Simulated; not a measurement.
# Hf/AlN/TaC: current against voltage, part 4 of 4

Wanted: I(V) for Hf/AlN/TaC. The lower electrode is Hf hcp(0001), the upper one TaC rock salt(111); the barrier is AlN zinc blende(111) (whole bilayers). In the first transport cell, after relaxation, the nearest pair of electrode and barrier is Hf–N at 2.09 Å, along the normal, at the lower face and Ta–Al at 3.21 Å, at a slant, at the upper one. All share a net of side 3.2 Å, which strains the lower electrode by +0.0 %, the upper one by +1.0 % and the barrier by +2.9 %, against typed lattice constants near PBE's. The first steps treat the bulk electrodes alone.

PBE DFT, plane waves, PAW files (the session's first sound run).

So far. Step 4 (Relaxation): The largest force component on a free atom ends at 0.025 eV/Å. At one or more of this run's solves the program warned of density in the dipole ramp over its bound, where dipole, forces and levels can be off. Step 5 (The voltage sweep): All 5 points reached self-consistency. On every other mesh point the currents change by up to 60 %. The leads' potential repeats within 62 meV, on the large side, so longer leads could move the currents.

### 6. Transmission over a wide range of energy

This step: PBE DFT, plane waves, PAW files; ballistic transmission by layer matching between semi-infinite leads.

System of this step: Hf/AlN/TaC. The cell holds 30 atoms: 11 Hf, 2 N, 2 Al, 8 Ta and 7 C. Cell: a = 3.200 Å, b = 3.200 Å, c = 65.085 Å, α = 90.0°, β = 90.0°, γ = 120.0°. Regions: left electrode, 11 atoms (11 Hf); barrier, 4 atoms (2 N and 2 Al); right electrode, 15 atoms (8 Ta and 7 C). Vacuum lies along c.

The relaxed core is set between ideal electrode layers (this cell holds 4 atomic planes between the electrodes; where that differs from the relaxed slab, whole periods were copied in or cut out without a new relaxation), which the solver continues as semi-infinite leads. A wide energy window on a coarse mesh (12×12) shows where the Fermi level lies against the barrier's bands; the projected density of states shows how far the metals' states reach in.

Input file input.yaml:

```yaml
crystal:
  lattice:
    - [3.2, 0.0, 0.0]
    - [-1.6, 2.7712812921, 0.0]
    - [0.0, 0.0, 65.0850829427]
  atoms:
    - { symbol: Hf, position: [0.0, 0.0, 0.1075515261] }
    - { symbol: Hf, position: [0.33333333, 0.66666667, 0.1465664505] }
    - { symbol: Hf, position: [0.0, 0.0, 0.1855813749] }
    - { symbol: Hf, position: [0.33333333, 0.66666667, 0.2245962993] }
    - { symbol: Hf, position: [0.0, 0.0, 0.2636112236] }
    - { symbol: Hf, position: [0.33333333, 0.66666667, 0.302626148] }
    - { symbol: Hf, position: [0.0, 0.0, 0.3416410724] }
    - { symbol: Hf, position: [0.33333333, 0.66666667, 0.3806559968] }
    - { symbol: Hf, position: [0.0, 0.0, 0.4196709211] }
    - { symbol: Hf, position: [0.33333333, 0.66666667, 0.4586858455] }
    - { symbol: Hf, position: [0.0, 0.0, 0.4991166391] }
    - { symbol: "N", position: [0.0, 0.0, 0.531225856] }
    - { symbol: Al, position: [0.33333333, 0.66666667, 0.5404515097] }
    - { symbol: "N", position: [0.33333333, 0.66666667, 0.5695738326] }
    - { symbol: Al, position: [0.66666667, 0.33333333, 0.5800612296] }
    - { symbol: Ta, position: [0.0, 0.0, 0.6203080269] }
    - { symbol: C, position: [0.33333333, 0.66666667, 0.636392791] }
    - { symbol: Ta, position: [0.66666667, 0.33333333, 0.6560893819] }
    - { symbol: C, position: [0.0, 0.0, 0.6757859729] }
    - { symbol: Ta, position: [0.33333333, 0.66666667, 0.6954825639] }
    - { symbol: C, position: [0.66666667, 0.33333333, 0.7151791549] }
    - { symbol: Ta, position: [0.0, 0.0, 0.7348757459] }
    - { symbol: C, position: [0.33333333, 0.66666667, 0.7545723369] }
    - { symbol: Ta, position: [0.66666667, 0.33333333, 0.7742689279] }
    - { symbol: C, position: [0.0, 0.0, 0.7939655189] }
    - { symbol: Ta, position: [0.33333333, 0.66666667, 0.8136621099] }
    - { symbol: C, position: [0.66666667, 0.33333333, 0.8333587009] }
    - { symbol: Ta, position: [0.0, 0.0, 0.8530552919] }
    - { symbol: C, position: [0.33333333, 0.66666667, 0.8727518829] }
    - { symbol: Ta, position: [0.66666667, 0.33333333, 0.8924484739] }
kpoints:
  mp_grid: { grid: [12, 12, 1] }
scf:
  occupations: { method: fermi_dirac, width: 0.1 }
  max_iter: 150
hamiltonian:
  xc: pbe
output:
  transmission:
    kmesh: [12, 12]
    e_range: [-4, 2]
    de: 0.1
    leads: [[4, 6], [22, 24]]
  dos: { projected: true, e_range: [-6, 5], de: 0.05 }
  write_potential: true
  write_density: true
  volumetric_format: npy
```

Started as:

```console
$ dft run input.yaml --threads 4 --pin off --max-ram 16384MiB --backend cpu --events-out ev --progress --plain --runs-dir out
```

Numbers of over 12 decimals in the logs are rounded to 6 here.

The program printed:

```text
[...]
Crystal: 30 atoms, lattice volume = 577.181 Å³
Basis set: ecut = 420 eV, 11437 PW (Γ)
Bands: 261, of which v1, the nominal top of the filled ones, is band 217 counted from 1 (216 counted from 0)
Symmetry: 6 space group operations
[...]
k-points: 19 of 144 (time reversal used)
[...]
SCF iter   1: F=—  HF=-256003.634585 eV  |F-HF|=—  |Δ(HF+E_count)|=         —  Δρ=1.17e-2  dr2=1.95e2  ethr=1.77e-3  ⟨swp⟩=7.0  Hψ=20380  notcnv=0  defer=29
[...]
SCF iter  10: F=-256002.958158 eV  HF=-256002.958158 eV  |F-HF|=8.06e-8  |Δ(HF+E_count)|=   3.13e-8  Δρ=1.67e-6  dr2=9.59e-8  ethr=2.30e-11  ⟨swp⟩=12.2  Hψ=21977  notcnv=0
SCF 1 converged in 10 iterations: F = -256002.958158 eV  dr2 = 9.59e-8
[...]
transmission: 116 of 1159 steps passed
transmission: 234 of 1159 steps passed
[...]
transmission: 1159 of 1159 steps passed
[...]
SCF converged after 10 iterations
Free energy (F): -256002.958158 eV
[...]
Internal energy: -256002.352548 eV  (E = F + TS)
E sigma→0 (E₀):  -256002.655353 eV
Entropy (-TS):   -0.605610 eV (-20.187 meV/atom)
Fermi energy:    14.285923 eV
[...]
--- Band table (eV; the first three rows and the last of 19) ---
  k-point 0: bands = [... 213 lower, 14.4048, 14.5615, 14.5615, 14.5880, 14.6540, 14.8249, 14.8370, 14.9012, ... 40 higher]
  k-point 1: bands = [... 213 lower, 14.3338, 14.4176, 14.4920, 14.5894, 14.6147, 14.7498, 14.8397, 14.9843, ... 40 higher]
  k-point 2: bands = [... 213 lower, 14.1068, 14.2458, 14.2832, 14.3273, 14.3845, 14.5022, 14.5971, 14.6065, ... 40 higher]
  k-point 18: bands = [... 213 lower, 13.9409, 14.0812, 14.1421, 14.1498, 14.2467, 14.2967, 14.4109, 14.4601, ... 40 higher]
--- Transmission ---
  basis      : 85 plane waves across, 61 finite elements along
  points     : 19, standing for a mesh of 12 x 12
  energies   : 61 from -4.000000 to 2.000000 eV about the Fermi level, 0.100000 eV apart; the leads are filled to 0.000000 eV, and channels, transmission and decay are at 0.000000 eV
  crystal 0  : Hf2, at the sites [4, 6], period 5.0786 Å, over 25.39 Å; its Hamiltonian steps by up to 87.0 meV: too much for a lead, lay more layers or, if its atoms are ordered, name the step of that order
    offset         : up to 0.0000 Å between an atom of the period and one for which it stands
    channels       : 7.083333e-1 a spin
    conductance    : none, the energies end too early or step too widely for 300 K: set another output.transmission.e_range or a lower de, or, where they end at an eighth of basis.ecutwfc, a higher one
    slowest decay  : 0.1010 /Å at (0.1667, 0.0833)
  crystal 1  : Ta1C1, at the sites [22, 24], period 2.5639 Å, over 17.95 Å; its Hamiltonian steps by up to 63.9 meV: too much for a lead, lay more layers or, if its atoms are ordered, name the step of that order
[...]
channels       : 1.208333e0 a spin
[...]
slowest decay  : 0.2516 /Å at (0.3333, 0.3333)
  junction   : crystal 0 to crystal 1, 19.12 to 47.72 Å
    transmission   : 1.060365e-2 a spin
[...]
```

Elapsed: 4.8 min, on 4 threads of Arm Neoverse V1, shared host; peak memory 5 GiB.

This step gave:

| Property | Result |
| --- | --- |
| free energy | -256002.9582 eV |
| Fermi energy | 14.29 eV |
| level to which the leads are filled | 0 eV from the Fermi level |
| transmission at the Fermi level (a spin, zone mean) | 0.01060 |
| channels of the lower lead | 0.7083 |
| channels of the upper lead | 1.208 |
| potential step in the lower lead | 87 meV |
| potential step in the upper lead | 63.9 meV |

One spin. Table of transmission, zone mean by energy, zero at the Fermi level:

| energy (eV) | transmission, zone mean |
| --- | --- |
| -4.00 | 0.0828 |
| -3.80 | 0.0682 |
| -3.70 | 0.0538 |
| -3.50 | 0.0494 |
| -3.40 | 0.0498 |
| -3.30 | 0.0964 |
| -3.20 | 0.0685 |
| -3.00 | 0.0593 |
| -2.90 | 0.0134 |
| -2.70 | 0.0121 |
| -2.50 | 2.9e-4 |
| -2.40 | 1.6e-5 |
| -2.20 | 0 |
| -2.10 | 0 |
| -1.90 | 0 |
| -1.70 | 0.00533 |
| -1.60 | 0.0403 |
| -1.40 | 0.00524 |
| -1.20 | 0.0160 |
| -1.10 | 0.0124 |
| -0.90 | 0.0189 |
| -0.80 | 0.0265 |
| -0.60 | 0.0162 |
| -0.40 | 0.00519 |
| -0.30 | 0.00941 |
| -0.10 | 0.0119 |
| 0.00 | 0.0106 |
| 0.10 | 0.0370 |
| 0.20 | 0.0337 |
| 0.30 | 0.0424 |
| 0.40 | 0.0175 |
| 0.50 | 0.0604 |
| 0.70 | 0.0980 |
| 0.90 | 0.0428 |
| 1.00 | 0.0446 |
| 1.10 | 0.0824 |
| 1.20 | 0.0500 |
| 1.40 | 0.0115 |
| 1.50 | 0.00300 |
| 1.70 | 0.00524 |
| 1.80 | 0.00799 |
| 2.00 | 0.0183 |

One spin. Table of open channels, zone mean by energy, zero at the Fermi level:

| energy (eV) | lower lead | upper lead |
| --- | --- | --- |
| -4.00 | 0.590 | 1.54 |
| -3.80 | 0.590 | 1.5 |
| -3.70 | 0.632 | 1.38 |
| -3.50 | 0.667 | 1.25 |
| -3.40 | 0.792 | 1.25 |
| -3.20 | 0.854 | 1 |
| -3.00 | 0.854 | 0.917 |
| -2.90 | 0.812 | 0.833 |
| -2.70 | 0.75 | 0.792 |
| -2.50 | 0.708 | 0.625 |
| -2.40 | 0.708 | 0.583 |
| -2.20 | 0.479 | 0.375 |
| -2.10 | 0.562 | 0.292 |
| -1.90 | 0.576 | 0.417 |
| -1.70 | 0.368 | 0.562 |
| -1.60 | 0.576 | 0.583 |
| -1.40 | 0.882 | 0.625 |
| -1.20 | 1.06 | 0.861 |
| -1.10 | 1.44 | 0.986 |
| -0.90 | 1.60 | 0.965 |
| -0.80 | 1.40 | 0.965 |
| -0.60 | 0.875 | 1.13 |
| -0.40 | 0.417 | 1.16 |
| -0.30 | 0.458 | 1.25 |
| -0.10 | 0.528 | 1.25 |
| 0.00 | 0.708 | 1.21 |
| 0.10 | 0.75 | 1.38 |
| 0.20 | 0.958 | 1.42 |
| 0.40 | 1.10 | 1.33 |
| 0.50 | 1.22 | 1.38 |
| 0.70 | 1.47 | 1.64 |
| 0.90 | 1.38 | 1.68 |
| 1.00 | 1.33 | 1.76 |
| 1.20 | 1.02 | 1.97 |
| 1.40 | 0.729 | 1.85 |
| 1.50 | 1.14 | 1.64 |
| 1.70 | 1.24 | 1.89 |
| 1.80 | 1.20 | 1.89 |
| 2.00 | 0.979 | 2.35 |

Transmission over k1 and k2. At 0.0000 eV from the Fermi level.

Ten even steps from '_' (0.000) to '@' (0.115):
```
________________..____..
::______________::______
@@________________@@____
::______::..::______::..
________..____..________
________::______::______
__________..____..______
::..::______::..::______
@@____@@________________
::______::______________
__..____..______________
____::@@::______::@@::__
```
Columns: k1 (b1) from -0.5 to 0.417; rows upwards: k2 (b2) from -0.5 to 0.417.

Open channels of the lower lead over k1 and k2. At 0.0000 eV from the Fermi level.

Ten even steps from '0' (0.00) to '9' (2.00):
```
000000009999
900000009999
900000000999
900055500099
000059950000
000059995000
000005995000
999000555000
999900000000
999990000000
099990000000
009990009990
```
Columns: k1 (b1) from -0.5 to 0.417; rows upwards: k2 (b2) from -0.5 to 0.417.

Open channels of the upper lead over k1 and k2. At 0.0000 eV from the Fermi level.

Ten even steps from '_' (0.00) to '@' (3.00):
```
------****--------------
--------------------__--
****------------****----
--**----**--**----**----
----------****----------
--------****@@****------
------------****--------
------**----**--**----**
**----****------------**
----__------------------
----------------****----
------**----------**----
```
Columns: k1 (b1) from -0.5 to 0.417; rows upwards: k2 (b2) from -0.5 to 0.417.

Projected DOS an atom over height of the atomic layer and energy from the Fermi level. Layers: Hf Hf Hf Hf Hf Hf Hf Hf Hf Hf Hf N Al N Al Ta C Ta C Ta C Ta C Ta C Ta C Ta C Ta; projections on atoms miss part of the total, and the computed bands can run out at the top of the range; a column is the mean of 2 neighbouring layers, the last of those left over.

Values in states/eV, 22 rows by 15 columns, each cell a mean:
```
0.82 0.44 0.42 0.43 0.38 0.38 0.09 0.51 0.83 0.82 0.75 0.76 0.75 0.91 0.71
0.90 0.61 0.61 0.59 0.56 0.44 0.04 0.53 0.80 0.78 0.76 0.82 0.84 1.01 0.74
1.01 0.63 0.61 0.59 0.60 0.35 0.04 0.53 0.68 0.69 0.74 0.76 0.76 0.86 0.76
1.14 1.07 0.99 1.03 1.10 0.38 0.04 0.48 0.51 0.58 0.69 0.66 0.54 0.57 1.13
0.99 1.33 1.36 1.34 1.27 0.53 0.06 0.42 0.34 0.51 0.56 0.48 0.50 0.53 0.84
1.58 1.50 1.46 1.48 1.64 0.96 0.09 0.32 0.22 0.46 0.41 0.41 0.48 0.31 0.50
1.51 1.51 1.67 1.65 1.54 0.88 0.10 0.46 0.24 0.53 0.32 0.41 0.46 0.31 0.51
1.45 1.14 1.11 1.12 1.05 0.66 0.16 0.81 0.27 0.33 0.32 0.31 0.37 0.21 0.40
1.30 0.66 0.60 0.57 0.70 0.43 0.09 0.52 0.27 0.30 0.32 0.31 0.30 0.22 0.96
1.13 1.28 1.31 1.32 1.48 0.44 0.06 0.36 0.26 0.22 0.27 0.28 0.21 0.26 0.92
1.52 1.39 1.31 1.33 1.22 0.49 0.08 0.33 0.23 0.20 0.26 0.23 0.21 0.35 0.77
0.82 0.85 0.89 0.87 0.80 0.40 0.36 0.92 0.31 0.20 0.19 0.21 0.26 0.35 0.47
0.58 0.82 0.86 0.87 0.83 0.36 0.11 0.62 0.26 0.22 0.20 0.19 0.17 0.16 0.12
0.92 0.91 0.87 0.88 0.95 0.63 0.37 0.11 0.09 0.13 0.16 0.17 0.16 0.13 0.10
0.71 0.67 0.72 0.69 0.72 0.55 0.71 0.18 0.12 0.21 0.22 0.17 0.17 0.22 0.21
0.59 0.69 0.64 0.67 0.64 0.68 0.58 0.22 0.17 0.29 0.26 0.28 0.29 0.30 0.35
0.43 0.54 0.57 0.56 0.44 1.06 0.59 0.32 0.34 0.53 0.39 0.47 0.49 0.48 0.77
0.27 0.36 0.38 0.36 0.36 0.96 0.62 0.51 0.73 0.81 0.59 0.60 0.62 0.65 0.96
0.25 0.23 0.24 0.23 0.27 0.68 0.52 0.56 1.58 1.29 1.37 1.33 1.21 1.40 1.11
0.17 0.23 0.22 0.23 0.20 0.52 0.50 0.49 1.23 1.50 1.64 1.67 1.73 1.29 0.47
0.14 0.13 0.13 0.12 0.12 0.56 0.47 0.33 0.64 0.41 0.42 0.38 0.39 0.49 0.57
0.12 0.14 0.14 0.15 0.14 0.30 0.29 0.25 0.46 0.38 0.34 0.36 0.36 0.42 0.38
```
Columns: height of the atomic layer (Å) from 8.27 to 57.4 (not evenly spaced); rows upwards: energy from the Fermi level (eV) from -6 to 3.4.

At the Fermi level the transmission is 0.011, as a zone mean for one spin on this coarse mesh. At the Fermi level the layers of this cell's barrier hold from 0.099 to 0.29 states an eV and atom: none is empty there, through tails of the electrodes' states or through bands of its own. In the worse lead the potential repeats within 87 meV, which the program flags as too much for a lead, so G carries that doubt.

### 7. A check of the settings

This step: PBE DFT, plane waves, PAW files; current against voltage, self-consistent between two reservoirs; changed: output.current_voltage.leads = [[23, 25], [4, 6]].

System of this step: Hf/AlN/TaC. The cell holds 32 atoms: 11 Hf, 2 N, 2 Al, 9 Ta and 8 C. Its edges and angles: a = 3.200 Å, b = 3.200 Å, c = 67.649 Å, α = 90.0°, β = 90.0°, γ = 120.0°. Regions: left electrode, 11 atoms (11 Hf); barrier, 4 atoms (2 N and 2 Al); right electrode, 17 atoms (9 Ta and 8 C). Vacuum lies along c.

The setting was drawn as a possible misstep, on purpose. Where the input is shown as a difference, that is against the step before, not the twin.

Input file input.yaml:

```yaml
crystal:
  lattice:
    - [3.2, 0.0, 0.0]
    - [-1.6, 2.7712812921, 0.0]
    - [0.0, 0.0, 67.6489914595]
  atoms:
    - { symbol: Hf, position: [0.0, 0.0, 0.1034753046] }
    - { symbol: Hf, position: [0.33333333, 0.66666667, 0.1410115566] }
    - { symbol: Hf, position: [0.0, 0.0, 0.1785478086] }
    - { symbol: Hf, position: [0.33333333, 0.66666667, 0.2160840606] }
    - { symbol: Hf, position: [0.0, 0.0, 0.2536203125] }
    - { symbol: Hf, position: [0.33333333, 0.66666667, 0.2911565645] }
    - { symbol: Hf, position: [0.0, 0.0, 0.3286928165] }
    - { symbol: Hf, position: [0.33333333, 0.66666667, 0.3662290684] }
    - { symbol: Hf, position: [0.0, 0.0, 0.4037653204] }
    - { symbol: Hf, position: [0.33333333, 0.66666667, 0.4413015724] }
    - { symbol: Hf, position: [0.0, 0.0, 0.4802000319] }
    - { symbol: "N", position: [0.0, 0.0, 0.5110923038] }
    - { symbol: Al, position: [0.33333333, 0.66666667, 0.5199683037] }
    - { symbol: "N", position: [0.33333333, 0.66666667, 0.5479868855] }
    - { symbol: Al, position: [0.66666667, 0.33333333, 0.5580768083] }
    - { symbol: Ta, position: [0.0, 0.0, 0.596798245] }
    - { symbol: C, position: [0.33333333, 0.66666667, 0.6122733937] }
    - { symbol: Ta, position: [0.66666667, 0.33333333, 0.6312234805] }
    - { symbol: C, position: [0.0, 0.0, 0.6501735673] }
    - { symbol: Ta, position: [0.33333333, 0.66666667, 0.6691236541] }
    - { symbol: C, position: [0.66666667, 0.33333333, 0.6880737408] }
    - { symbol: Ta, position: [0.0, 0.0, 0.7070238276] }
    - { symbol: C, position: [0.33333333, 0.66666667, 0.7259739144] }
    - { symbol: Ta, position: [0.66666667, 0.33333333, 0.7449240012] }
    - { symbol: C, position: [0.0, 0.0, 0.7638740879] }
    - { symbol: Ta, position: [0.33333333, 0.66666667, 0.7828241747] }
    - { symbol: C, position: [0.66666667, 0.33333333, 0.8017742615] }
    - { symbol: Ta, position: [0.0, 0.0, 0.8207243483] }
    - { symbol: C, position: [0.33333333, 0.66666667, 0.839674435] }
    - { symbol: Ta, position: [0.66666667, 0.33333333, 0.8586245218] }
    - { symbol: C, position: [0.0, 0.0, 0.8775746086] }
    - { symbol: Ta, position: [0.33333333, 0.66666667, 0.8965246954] }
kpoints:
  mp_grid: { grid: [12, 12, 1] }
scf:
  occupations: { method: fermi_dirac, width: 0.1 }
  max_iter: 150
hamiltonian:
  xc: pbe
output:
  current_voltage:
    bias: [0.2, 0.5, -0.2, -0.5]
    kmesh: [18, 18]
    leads: [[23, 25], [4, 6]]
    electrode_ends: [10, 15]
  write_potential: true
  write_density: true
  volumetric_format: npy
```

The program printed:

```text
Error: inconsistent input (output.current_voltage, crystal): the cell leaves 2.631 Å of vacuum along the normal of its first two vectors, and 10 Å are needed to part the ends of the two leads (14 Å serve well). It is the widest gap over the second lead that is listed
```

The job ended after 0.07 s (4 threads; peak memory 0.09 GiB).

The program refused the input before any cycle.

The program's message: “Error: inconsistent input (output.current_voltage, crystal): the cell leaves 2.631 Å of vacuum along the normal of its first two vectors, and 10 Å are needed to part the ends of the two leads (14 Å se …”

The change that led to it: output.current_voltage.leads = [[23, 25], [4, 6]].

### 8. Outcome

```
conductance at zero bias  : 1.2e13 S/m²
current density at -0.5 V : -2.4e13 A/m²
current density at -0.2 V : -4.0e12 A/m²
current density at +0.2 V : 3.0e12 A/m²
current density at +0.5 V : 9.6e12 A/m²
```

**Reading.** At 0.5 V the junction carries 9.6e12 A/m². Against the linear law (zero-bias conductance times bias) the currents are 4.1 (-0.5 V), 1.7 (-0.2 V), 1.3 (+0.2 V) and 1.6 (+0.5 V) times as large. At the Fermi level the layers of the barrier in the wide-window run (4 planes) hold from 0.099 to 0.29 states an eV and atom: none is empty there, through tails of the electrodes' states or through bands of its own. The forward current is 0.74 times the reverse one at ±0.2 V and 0.40 times the reverse one at ±0.5 V. On every other mesh point the current differs by up to 60 %, and the leads' misfit reaches 62 meV; ratios near 1 within such errors aren't resolved. Between 93 and 96 % of the bias drops across the junction. No spin-orbit coupling, phonons, disorder or image charges enter; the interfaces are ordered, one cell wide and lattice-matched by strain. Semilocal gaps are too small, which can bring a band edge of the barrier nearer to the Fermi level than it is.

[Logs are printed without paths, hosts, clocks, repeated set-up lines and the standing remarks that a program may print on its own settings, such as how far it seeks lower states.]

[Hosts, paths, dates, database ids (printed as entryN), source tags and the programs' standing remarks are cut or masked in the printed files.]
